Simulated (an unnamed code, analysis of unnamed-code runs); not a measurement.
**Migration in Be3N2 (P6_3/mmc): V_Be hop (2.3 Å), charge 0**

How high is the barrier when Be changes place in Be3N2 (P6_3/mmc)? The case: V_Be hop (2.3 Å), charge 0, in a cell of 120 host atoms with 1 Be taken out.

Calculated with the unnamed code; plane-wave PAW DFT, PBEsol; nudged elastic band between two relaxed defect structures.

### 1. Set-up

The cell holds 119 atoms: 71 Be and 48 N. Cell: a = 9.829 Å, b = 9.829 Å, c = 9.710 Å, α = 90.0°, β = 90.0°, γ = 120.0°. It derives from Be3N2 (space group P6_3/mmc). Nearest the centre at fractional (0.500, 0.583, 0.664): N117 at 1.17 Å, Be105 at 1.17 Å, N111 at 1.79 Å, Be48 at 2.32 Å, Be106 at 2.32 Å, N118 at 2.32 Å, N30 at 2.32 Å, Be94 at 2.32 Å.

The cell's shortest repeat is 9.7 Å.

### 2. Relaxation of the start point, charge 0

The ends come first: from an unrelaxed start the top is counted from too high an energy, and the barrier comes out too low. Small random displacements break the symmetry of the ideal sites, so that the defect can distort if it gains by it. A width of 0.01 eV lets levels that lie close at the Fermi energy share an electron.

A first try with fixed occupations did not converge, so this run has a small smearing.

q0.start_smeared/input.yaml reads:

```yaml
crystal:
  lattice:
    - [8.51188336, 4.91433815, 0.0]
    - [-8.51188336, 4.91433815, 0.0]
    - [0.0, 0.0, 9.71005664]
  atoms:
    - { symbol: Be, position: [0.0, 0.33333333, 0.07824696] }
    - { symbol: Be, position: [0.16666667, 0.16666667, 0.07824696] }
    - { symbol: Be, position: [0.33333333, 0.0, 0.07824696] }
    - { symbol: Be, position: [0.0, 0.16666667, 0.57824696] }
    - { symbol: Be, position: [0.16666667, 0.0, 0.57824696] }
    - { symbol: Be, position: [0.33333333, 0.33333333, 0.57824696] }
    - { symbol: Be, position: [0.0, 0.16666667, 0.92175304] }
    - { symbol: Be, position: [0.16666667, 0.0, 0.92175304] }
    - { symbol: Be, position: [0.33333333, 0.33333333, 0.92175304] }
    - { symbol: Be, position: [0.0, 0.33333333, 0.42175304] }
    - { symbol: Be, position: [0.16666667, 0.16666667, 0.42175304] }
    - { symbol: Be, position: [0.33333333, 0.0, 0.42175304] }
    - { symbol: Be, position: [0.0, 0.0, 0.25] }
    - { symbol: Be, position: [0.16666667, 0.33333333, 0.25] }
    - { symbol: Be, position: [0.33333333, 0.16666667, 0.25] }
    - { symbol: Be, position: [0.0, 0.0, 0.75] }
    - { symbol: Be, position: [0.16666667, 0.33333333, 0.75] }
    - { symbol: Be, position: [0.33333333, 0.16666667, 0.75] }
    - { symbol: "N", position: [0.0, 0.0, 0.0] }
    - { symbol: "N", position: [0.16666667, 0.33333333, 0.0] }
    - { symbol: "N", position: [0.33333333, 0.16666667, 0.0] }
    - { symbol: "N", position: [0.0, 0.0, 0.5] }
    - { symbol: "N", position: [0.16666667, 0.33333333, 0.5] }
    - { symbol: "N", position: [0.33333333, 0.16666667, 0.5] }
    - { symbol: "N", position: [0.0, 0.33333333, 0.25] }
    - { symbol: "N", position: [0.16666667, 0.16666667, 0.25] }
    - { symbol: "N", position: [0.33333333, 0.0, 0.25] }
    - { symbol: "N", position: [0.0, 0.16666667, 0.75] }
    - { symbol: "N", position: [0.16666667, 0.0, 0.75] }
    - { symbol: "N", position: [0.33333333, 0.33333333, 0.75] }
    - { symbol: Be, position: [0.0, 0.83333333, 0.07824696] }
    - { symbol: Be, position: [0.16666667, 0.66666667, 0.07824696] }
    - { symbol: Be, position: [0.33333333, 0.5, 0.07824696] }
    - { symbol: Be, position: [0.0, 0.66666667, 0.57824696] }
    - { symbol: Be, position: [0.16666667, 0.5, 0.57824696] }
    - { symbol: Be, position: [0.33333333, 0.83333333, 0.57824696] }
    - { symbol: Be, position: [0.0, 0.66666667, 0.92175304] }
    - { symbol: Be, position: [0.16666667, 0.5, 0.92175304] }
    - { symbol: Be, position: [0.33333333, 0.83333333, 0.92175304] }
    - { symbol: Be, position: [0.0, 0.83333333, 0.42175304] }
    - { symbol: Be, position: [0.16666667, 0.66666667, 0.42175304] }
    - { symbol: Be, position: [0.33333333, 0.5, 0.42175304] }
    - { symbol: Be, position: [0.0, 0.5, 0.25] }
    - { symbol: Be, position: [0.16666667, 0.83333333, 0.25] }
    - { symbol: Be, position: [0.33333333, 0.66666667, 0.25] }
    - { symbol: Be, position: [0.0, 0.5, 0.75] }
    - { symbol: Be, position: [0.16666667, 0.83333333, 0.75] }
    - { symbol: Be, position: [0.33333333, 0.66666667, 0.75] }
    - { symbol: "N", position: [0.0, 0.5, 0.0] }
    - { symbol: "N", position: [0.16666667, 0.83333333, 0.0] }
    - { symbol: "N", position: [0.33333333, 0.66666667, 0.0] }
    - { symbol: "N", position: [0.0, 0.5, 0.5] }
    - { symbol: "N", position: [0.16666667, 0.83333333, 0.5] }
    - { symbol: "N", position: [0.33333333, 0.66666667, 0.5] }
    - { symbol: "N", position: [0.0, 0.83333333, 0.25] }
    - { symbol: "N", position: [0.16666667, 0.66666667, 0.25] }
    - { symbol: "N", position: [0.33333333, 0.5, 0.25] }
    - { symbol: "N", position: [0.0, 0.66666667, 0.75] }
    - { symbol: "N", position: [0.16666667, 0.5, 0.75] }
    - { symbol: "N", position: [0.33333333, 0.83333333, 0.75] }
    - { symbol: Be, position: [0.5, 0.33333333, 0.07824696] }
    - { symbol: Be, position: [0.66666667, 0.16666667, 0.07824696] }
    - { symbol: Be, position: [0.83333333, 0.0, 0.07824696] }
    - { symbol: Be, position: [0.5, 0.16666667, 0.57824696] }
    - { symbol: Be, position: [0.66666667, 0.0, 0.57824696] }
    - { symbol: Be, position: [0.83333333, 0.33333333, 0.57824696] }
    - { symbol: Be, position: [0.5, 0.16666667, 0.92175304] }
    - { symbol: Be, position: [0.66666667, 0.0, 0.92175304] }
    - { symbol: Be, position: [0.83333333, 0.33333333, 0.92175304] }
    - { symbol: Be, position: [0.5, 0.33333333, 0.42175304] }
    - { symbol: Be, position: [0.66666667, 0.16666667, 0.42175304] }
    - { symbol: Be, position: [0.83333333, 0.0, 0.42175304] }
    - { symbol: Be, position: [0.5, 0.0, 0.25] }
    - { symbol: Be, position: [0.66666667, 0.33333333, 0.25] }
    - { symbol: Be, position: [0.83333333, 0.16666667, 0.25] }
    - { symbol: Be, position: [0.5, 0.0, 0.75] }
    - { symbol: Be, position: [0.66666667, 0.33333333, 0.75] }
    - { symbol: Be, position: [0.83333333, 0.16666667, 0.75] }
    - { symbol: "N", position: [0.5, 0.0, 0.0] }
    - { symbol: "N", position: [0.66666667, 0.33333333, 0.0] }
    - { symbol: "N", position: [0.83333333, 0.16666667, 0.0] }
    - { symbol: "N", position: [0.5, 0.0, 0.5] }
    - { symbol: "N", position: [0.66666667, 0.33333333, 0.5] }
    - { symbol: "N", position: [0.83333333, 0.16666667, 0.5] }
    - { symbol: "N", position: [0.5, 0.33333333, 0.25] }
    - { symbol: "N", position: [0.66666667, 0.16666667, 0.25] }
    - { symbol: "N", position: [0.83333333, 0.0, 0.25] }
    - { symbol: "N", position: [0.5, 0.16666667, 0.75] }
    - { symbol: "N", position: [0.66666667, 0.0, 0.75] }
    - { symbol: "N", position: [0.83333333, 0.33333333, 0.75] }
    - { symbol: Be, position: [0.5, 0.83333333, 0.07824696] }
    - { symbol: Be, position: [0.66666667, 0.66666667, 0.07824696] }
    - { symbol: Be, position: [0.83333333, 0.5, 0.07824696] }
    - { symbol: Be, position: [0.66666667, 0.5, 0.57824696] }
    - { symbol: Be, position: [0.83333333, 0.83333333, 0.57824696] }
    - { symbol: Be, position: [0.5, 0.66666667, 0.92175304] }
    - { symbol: Be, position: [0.66666667, 0.5, 0.92175304] }
    - { symbol: Be, position: [0.83333333, 0.83333333, 0.92175304] }
    - { symbol: Be, position: [0.5, 0.83333333, 0.42175304] }
    - { symbol: Be, position: [0.66666667, 0.66666667, 0.42175304] }
    - { symbol: Be, position: [0.83333333, 0.5, 0.42175304] }
    - { symbol: Be, position: [0.5, 0.5, 0.25] }
    - { symbol: Be, position: [0.66666667, 0.83333333, 0.25] }
    - { symbol: Be, position: [0.83333333, 0.66666667, 0.25] }
    - { symbol: Be, position: [0.5, 0.5, 0.75] }
    - { symbol: Be, position: [0.66666667, 0.83333333, 0.75] }
    - { symbol: Be, position: [0.83333333, 0.66666667, 0.75] }
    - { symbol: "N", position: [0.5, 0.5, 0.0] }
    - { symbol: "N", position: [0.66666667, 0.83333333, 0.0] }
    - { symbol: "N", position: [0.83333333, 0.66666667, 0.0] }
    - { symbol: "N", position: [0.5, 0.5, 0.5] }
    - { symbol: "N", position: [0.66666667, 0.83333333, 0.5] }
    - { symbol: "N", position: [0.83333333, 0.66666667, 0.5] }
    - { symbol: "N", position: [0.5, 0.83333333, 0.25] }
    - { symbol: "N", position: [0.66666667, 0.66666667, 0.25] }
    - { symbol: "N", position: [0.83333333, 0.5, 0.25] }
    - { symbol: "N", position: [0.5, 0.66666667, 0.75] }
    - { symbol: "N", position: [0.66666667, 0.5, 0.75] }
    - { symbol: "N", position: [0.83333333, 0.83333333, 0.75] }
basis:
  ecutwfc: 420
  xc_grid: 2
hamiltonian:
  xc: pbesol
kpoints:
  mp_grid: { grid: [1, 1, 1], shift: [0.25, 0.25, 0.25] }
scf:
  occupations: { method: fermi_dirac, width: 0.01 }
  max_iter: 150
output:
  forces: true
relax:
  f_tol: 0.02
  max_steps: 70
  random_displacement: { amplitude: 0.03, seed: 5954 }
```

Command:

```sh
$ dft run input.yaml --threads 4 --pin off --max-ram 14131MiB --backend cpu --events-out ev --progress --plain --runs-dir out
```

Numbers of over 12 decimals in the logs are rounded to 6 here.

Output:

```text
[... repeated set-up lines and file paths are left out, and long positions are rounded to six places ...]
The last accepted step is kept in <dir> (removed where the run ends without a failure and the disk answers)
Engine: dft, aarch64-unknown-linux-gnu
Pseudopotentials: kind: paw
Pseudopotential: Be, paw, valence charge 2, recommended cutoff 420 eV (normal), Be.paw
Pseudopotential: N, paw, valence charge 5, recommended cutoff 420 eV (normal), N.paw
Functional definition: PBEsol
  exchange = pbesol_x
  correlation = pbesol_c
Crystal: 119 atoms, lattice volume = 812.349 Å³
Basis set: ecut = 420 eV, 15933 PW (Γ), exchange–correlation on 144×144×144 points (8 copies of the dense FFT grid, shifted against one another)
Bands: 310, of which v1, the nominal top of the filled ones, is band 191 counted from 1 (190 counted from 0)
Symmetry: 1 space group operations
k-points: 1
Non-local potential: Be, projectors of the file, l = 0: 2, l = 1: 2, l = 2: 1
Non-local potential: N, projectors of the file, l = 0: 2, l = 1: 2, l = 2: 1
PAW form: soft (Blöchl's): semilocal exchange-correlation on the pseudo side does not see the compensation charge
PAW frozen core: Be, regenerated for the run's functional, and the local potential with it (the file was generated under x = pbe(κ = 0.804, μ = 0.219515), c = pbe(β = 0.066725))
PAW frozen core: N, regenerated for the run's functional, and the local potential with it (the file was generated under x = pbe(κ = 0.804, μ = 0.219515), c = pbe(β = 0.066725))
PAW one-centre angular grid: Be, 110 points (default); XC on 64 Gauss nodes
PAW one-centre angular grid: N, 110 points (default); XC on 64 Gauss nodes
Initial density: superposition of atomic densities (neutral atoms: chi_scale 0, normalization atom), corrected by the library's trained network
Initial wavefunctions: pseudopotential atomic-orbital guess
Functional: x = pbesol(κ = 0.804, μ = 0.123457), c = pbesol(β = 0.046)
SCF iter   1: F=—  HF=-24709.546651 eV  |F-HF|=—  |Δ(HF+E_count)|=         —  Δρ=1.82e-2  dr2=3.99e0  ethr=1.77e-3  ⟨swp⟩=6.0  Hψ=1598  notcnv=0  defer=104
preconditioner: auto → Resta (q_TF=auto, 2.406 Å⁻¹)  ε∞=3.9  [insulator: Δε(μ)=0.121 eV  Ē_g=14.828 eV  σ=0.010 eV  W_gap=1.00  n_scr=198 (ndim 8)  ℏωp=25.5 eV  f_vac=0.000  D(μ)=0.92/eV (n_scr^D=0)  ε∞_Penn≈3.9]
SCF iter   2: F=—  HF=-24709.133692 eV  |F-HF|=—  |Δ(HF+E_count)|=   4.13e-1  Δρ=1.28e-2  dr2=1.39e0  ethr=1.05e-3  ⟨swp⟩=2.0  Hψ=502  notcnv=0  defer=107
SCF iter   3: F=—  HF=-24709.031714 eV  |F-HF|=—  |Δ(HF+E_count)|=   1.02e-1  Δρ=8.41e-3  dr2=9.03e-1  ethr=3.64e-4  ⟨swp⟩=1.0  Hψ=201  notcnv=0  defer=109
SCF iter   4: F=—  HF=-24709.002266 eV  |F-HF|=—  |Δ(HF+E_count)|=   2.94e-2  Δρ=4.16e-3  dr2=1.38e-1  ethr=2.36e-4  ⟨swp⟩=1.0  Hψ=201  notcnv=0  defer=109
SCF iter   5: F=—  HF=-24708.994001 eV  |F-HF|=—  |Δ(HF+E_count)|=   8.26e-3  Δρ=1.78e-3  dr2=3.02e-2  ethr=3.61e-5  ⟨swp⟩=1.0  Hψ=201  notcnv=0  defer=109
SCF iter   6: F=—  HF=-24708.991143 eV  |F-HF|=—  |Δ(HF+E_count)|=   2.86e-3  Δρ=8.64e-4  dr2=8.37e-3  ethr=7.91e-6  ⟨swp⟩=1.0  Hψ=201  notcnv=0  defer=109
SCF iter   7: F=—  HF=-24708.990365 eV  |F-HF|=—  |Δ(HF+E_count)|=   7.78e-4  Δρ=7.25e-4  dr2=6.79e-3  ethr=2.19e-6  ⟨swp⟩=1.0  Hψ=310  notcnv=0  defer=109
SCF iter   8: F=—  HF=-24708.990196 eV  |F-HF|=—  |Δ(HF+E_count)|=   1.69e-4  Δρ=5.13e-4  dr2=3.67e-3  ethr=1.78e-6  ⟨swp⟩=1.0  Hψ=201  notcnv=0  defer=109
SCF iter   9: F=—  HF=-24708.990110 eV  |F-HF|=—  |Δ(HF+E_count)|=   8.53e-5  Δρ=1.57e-4  dr2=3.70e-4  ethr=9.62e-7  ⟨swp⟩=1.0  Hψ=201  notcnv=0  defer=109
SCF iter  10: F=—  HF=-24708.990100 eV  |F-HF|=—  |Δ(HF+E_count)|=   1.00e-5  Δρ=1.86e-4  dr2=3.52e-4  ethr=9.69e-8  ⟨swp⟩=2.0  Hψ=202  notcnv=0  defer=109
SCF iter  11: F=—  HF=-24708.990090 eV  |F-HF|=—  |Δ(HF+E_count)|=   1.01e-5  Δρ=5.78e-5  dr2=3.69e-5  ethr=9.21e-8  ⟨swp⟩=1.0  Hψ=201  notcnv=0  defer=109
SCF iter  12: F=-24708.990086 eV  HF=-24708.990089 eV  |F-HF|=2.73e-6  |Δ(HF+E_count)|=   1.38e-6  Δρ=1.55e-5  dr2=3.07e-6  ethr=2.62e-9  ⟨swp⟩=2.0  Hψ=662  notcnv=0
SCF 1 converged in 12 iterations: F = -24708.990086 eV  dr2 = 3.07e-6
  greatest PAW one-centre occupation: 0.796 electrons in one spin orbital (limit 2), on the N atom at site 116 (counted from 0), in its partial waves of l = 0
relax step   1: F+E_penalty+E_count = -24708.99008626 eV  Δ(F+E_penalty+E_count) = +0.000e0 eV  max|allowed force component| = 1.759e0 eV/Å  Δτ_max = 0.0000 Å  (12 SCF iters, dr2 threshold 1.00e-5 eV, accepted)
[... the SCF cycles and remarks between the steps are left out from here to the last step ...]
relax step   2: F+E_penalty+E_count = -24710.40459157 eV  Δ(F+E_penalty+E_count) = -1.415e0 eV  max|allowed force component| = 9.386e-1 eV/Å  Δτ_max = 0.1055 Å  (10 SCF iters, dr2 threshold 1.00e-4 eV, accepted)
relax step   3: F+E_penalty+E_count = -24711.21240938 eV  Δ(F+E_penalty+E_count) = -8.078e-1 eV  max|allowed force component| = 4.882e-1 eV/Å  Δτ_max = 0.2000 Å  (6 SCF iters, dr2 threshold 5.51e-5 eV, accepted)
relax step   4: F+E_penalty+E_count = -24710.65346707 eV  Δ(F+E_penalty+E_count) = +5.589e-1 eV  max|allowed force component| = 2.501e0 eV/Å  Δτ_max = 0.1467 Å  (6 SCF iters, dr2 threshold 6.45e-5 eV, rejected (line search))
relax step   5: F+E_penalty+E_count = -24711.29900089 eV  Δ(F+E_penalty+E_count) = -8.659e-2 eV  max|allowed force component| = 1.459e-1 eV/Å  Δτ_max = 0.0505 Å  (7 SCF iters, accepted)
relax step   6: F+E_penalty+E_count = -24711.37772076 eV  Δ(F+E_penalty+E_count) = -7.872e-2 eV  max|allowed force component| = 1.856e-1 eV/Å  Δτ_max = 0.1000 Å  (6 SCF iters, dr2 threshold 1.90e-6 eV, accepted)
relax step   7: F+E_penalty+E_count = -24711.38566628 eV  Δ(F+E_penalty+E_count) = -7.946e-3 eV  max|allowed force component| = 3.629e-1 eV/Å  Δτ_max = 0.1240 Å  (6 SCF iters, dr2 threshold 3.07e-6 eV, accepted)
relax step   8: F+E_penalty+E_count = -24711.25059602 eV  Δ(F+E_penalty+E_count) = +1.351e-1 eV  max|allowed force component| = 1.742e0 eV/Å  Δτ_max = 0.1402 Å  (6 SCF iters, dr2 threshold 1.00e-4 eV, rejected (line search))
relax step   9: F+E_penalty+E_count = -24711.41861559 eV  Δ(F+E_penalty+E_count) = -3.295e-2 eV  max|allowed force component| = 1.327e-1 eV/Å  Δτ_max = 0.0515 Å  (8 SCF iters, accepted)
relax step  10: F+E_penalty+E_count = -24711.41998832 eV  Δ(F+E_penalty+E_count) = -1.373e-3 eV  max|allowed force component| = 1.450e-1 eV/Å  Δτ_max = 0.0113 Å  (6 SCF iters, dr2 threshold 2.35e-6 eV, accepted)
relax step  11: F+E_penalty+E_count = -24711.41104035 eV  Δ(F+E_penalty+E_count) = +8.948e-3 eV  max|allowed force component| = 2.665e-1 eV/Å  Δτ_max = 0.0255 Å  (6 SCF iters, dr2 threshold 2.81e-6 eV, rejected (line search))
SCF iter   1: F=—  HF=-24711.425888 eV  |F-HF|=—  |Δ(HF+E_count)|=         —  Δρ=1.37e-3  dr2=1.51e-2  ethr=5.19e-5  ⟨swp⟩=3.0  Hψ=572  notcnv=0  defer=111
SCF iter   2: F=—  HF=-24711.422581 eV  |F-HF|=—  |Δ(HF+E_count)|=   3.31e-3  Δρ=5.48e-4  dr2=2.90e-3  ethr=3.94e-6  ⟨swp⟩=2.0  Hψ=502  notcnv=0  defer=111
SCF iter   3: F=—  HF=-24711.421792 eV  |F-HF|=—  |Δ(HF+E_count)|=   7.89e-4  Δρ=9.71e-5  dr2=6.58e-5  ethr=7.58e-7  ⟨swp⟩=2.0  Hψ=343  notcnv=0  defer=111
SCF iter   4: F=—  HF=-24711.422131 eV  |F-HF|=—  |Δ(HF+E_count)|=   3.38e-4  Δρ=2.11e-5  dr2=3.86e-6  ethr=1.72e-8  ⟨swp⟩=2.0  Hψ=343  notcnv=0  defer=111
SCF iter   5: F=—  HF=-24711.422130 eV  |F-HF|=—  |Δ(HF+E_count)|=   4.00e-7  Δρ=5.40e-6  dr2=2.86e-7  ethr=1.01e-9  ⟨swp⟩=3.0  Hψ=381  notcnv=0  defer=111
SCF iter   6: F=-24711.422130 eV  HF=-24711.422130 eV  |F-HF|=5.92e-9  |Δ(HF+E_count)|=   1.61e-8  Δρ=1.15e-6  dr2=1.35e-8  ethr=2.62e-11  ⟨swp⟩=3.0  Hψ=696  notcnv=0
SCF 12 converged in 6 iterations: F = -24711.422130 eV  dr2 = 1.35e-8
relax step  12: F+E_penalty+E_count = -24711.42213027 eV  Δ(F+E_penalty+E_count) = -2.142e-3 eV  max|allowed force component| = 1.389e-2 eV/Å  Δτ_max = 0.0077 Å  (6 SCF iters, accepted)
SCF converged after 6 iterations
Free energy (F): -24711.422130 eV
Harris-Foulkes:  -24711.422130 eV  (|F-HF|=5.92e-9)
Internal energy: -24711.422130 eV  (E = F + TS)
E sigma→0 (E₀):  -24711.422130 eV
Entropy (-TS):   -0.000000 eV (-0.000 meV/atom)
Fermi energy:    7.559181 eV
--- Per-component energies (eV) ---
  E_band       = 629.663835
  E_kinetic    = 7930.258484
  E_local      = -9751.657606  (includes V_loc(G=0)·N_el)
  E_nonlocal   = 2515.814475
  E_hartree    = 3089.235575
  E_xc         = -4310.288510
  E_vxc        = -5205.378002  (∫ρ·V_xc dr)
  E_paw        = -9961.557972  (= ΣΔE_a)
  E_vpaw       = -1037.849363  (= ΣTr[D̂ρ^β])
  E_aug_tail   = 0.004630  (compensation charges beyond the density's cutoff)
  E_ewald      = -14225.256674
  E_core_change = 2.025468  (= ΣΔE_core)
  E_smearing   = -0.000000  (= −TS)
  E_closure    = -0.000000  (closes the sum)
  Σ components = -24711.422130   (vs F -24711.422130, Δ=0.00e0)
--- Forces (eV/Å), atoms counted from 1 ---
  atom   1  Be     0.00318068     0.00095540    -0.00072364
  atom   2  Be    -0.00225928    -0.00157472    -0.00457305
  [... 3 atoms left out ...]
  atom   6  Be    -0.00145969    -0.00098723    -0.00557954
  [... 23 atoms left out ...]
  atom  30  N     -0.00252332    -0.00776768     0.00636523
  [... 17 atoms left out ...]
  atom  48  Be     0.00043548    -0.00261830     0.00081802
  [... 45 atoms left out ...]
  atom  94  Be    -0.00521983     0.00513710     0.00002176
  [... 1 atom left out ...]
  atom  96  Be    -0.00073629     0.00062320    -0.00008483
  [... 8 atoms left out ...]
  atom 105  Be     0.00001654     0.00490384     0.01389412
  atom 106  Be     0.00613390    -0.00134505    -0.00271299
  [... 4 atoms left out ...]
  atom 111  N     -0.00509317    -0.00022921     0.00112057
  [... 5 atoms left out ...]
  atom 117  N      0.00815190    -0.00549846    -0.01305453
  atom 118  N     -0.00916128     0.00802343     0.00431954
  [... 1 atom left out ...]
  max |Σ_I F_I| component: 6.19e-6 eV/Å
--- Relaxed structure (12 steps of the walk, 9 accepted, 0 SCFs on fresh bases) ---
  F+E_penalty+E_count = -24711.42213027 eV   max|allowed force component| = 1.389e-2 eV/Å
  atoms:
    - { symbol: Be, position: [0.005800, 0.336329, 0.076931] }
    - { symbol: Be, position: [0.170227, 0.172863, 0.076971] }
    [... 3 atoms left out ...]
    - { symbol: Be, position: [0.328577, 0.327963, 0.574096] }
    [... 23 atoms left out ...]
    - { symbol: N, position: [0.334594, 0.335502, 0.746172] }
    [... 17 atoms left out ...]
    - { symbol: Be, position: [0.339762, 0.661229, 0.707727] }
    [... 45 atoms left out ...]
    - { symbol: Be, position: [0.670590, 0.501820, 0.574848] }
    [... 1 atom left out ...]
    - { symbol: Be, position: [0.501638, 0.668449, 0.925944] }
    [... 8 atoms left out ...]
    - { symbol: Be, position: [0.494505, 0.506556, 0.706907] }
    - { symbol: Be, position: [0.657386, 0.824102, 0.710553] }
    [... 4 atoms left out ...]
    - { symbol: N, position: [0.499600, 0.490289, 0.506616] }
    [... 5 atoms left out ...]
    - { symbol: N, position: [0.503539, 0.670253, 0.760903] }
    - { symbol: N, position: [0.664594, 0.502555, 0.747315] }
    [... 1 atom left out ...]
```

The job ended after 2.1 min (4 threads of Arm Neoverse V2, shared host; peak memory 1.6 GiB).

[end of part 1 of 6]

[Logs are printed without paths, hosts, clocks, repeated set-up lines and the standing remarks that a program may print on its own settings, such as how far it seeks lower states.]

[Hosts, paths, dates, database ids (printed as entryN), source tags and the programs' standing remarks are cut or masked in the printed files.]
